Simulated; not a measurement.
Records of electronic-structure calculations. Some values are withheld and marked by numbers in brackets.

```xyz
13
Lattice="15.257 0.000 0.000 0.000 14.124 0.000 0.000 0.000 2.342" Properties=species:S:1:pos:R:3 subject="The perfect V wire along [111], 13 atoms a period" method="DFT PBE, plane waves, PAW; relaxation of a wire's period; PAW set soft_1 (and 1 further level or step)" program="unnamed code" settings_of_one_run="cutoff 420 eV, 1×1×31 k-mesh, Fermi-Dirac occupations, smearing width 0.05 eV, PAW set soft 1" cost="2 runs, 2.2 min in all on 4 threads of AMD EPYC 9R14 (Zen 4), shared host (the runs of this entry)" notes="This run has no spin polarisation, although V can carry a moment. Values taken over the cell’s volume include its vacuum." cell_length_pbe="2.342 Å" ballistic_conductance_by_band_crossings_a_lower_bound_pbe="[1]"
V     3.460    7.062    0.000
V     5.543   10.675    0.001
V     7.628    7.062    0.000
V     9.714   10.675    0.001
V     5.408    5.779    0.857
V     7.628    9.628    0.858
V     9.849    5.779    0.857
V     5.408    8.345    1.485
V     7.628    4.496    1.483
V     9.849    8.345    1.485
V     5.543    3.449   -0.001
V     9.714    3.449   -0.001
V    11.797    7.062    0.000
```

**Question.** What are the withheld values?

[1] ballistic conductance by band crossings, a lower bound, PBE (V wire along [111], 13 atoms a period): 15 G₀. Under PBE the cell's length is 2.34 Å, and the bands cross the Fermi level 15 times between Γ and Z, which gives a perfect wire at least 15 G₀ (opposite crossings within one step of the path cancel in such a count).

[Logs are printed without paths, hosts, clocks, repeated set-up lines and the standing remarks that a program may print on its own settings, such as how far it seeks lower states.]

[Hosts, paths, dates, database ids (printed as entryN), source tags and the programs' standing remarks are cut or masked in the printed files.]
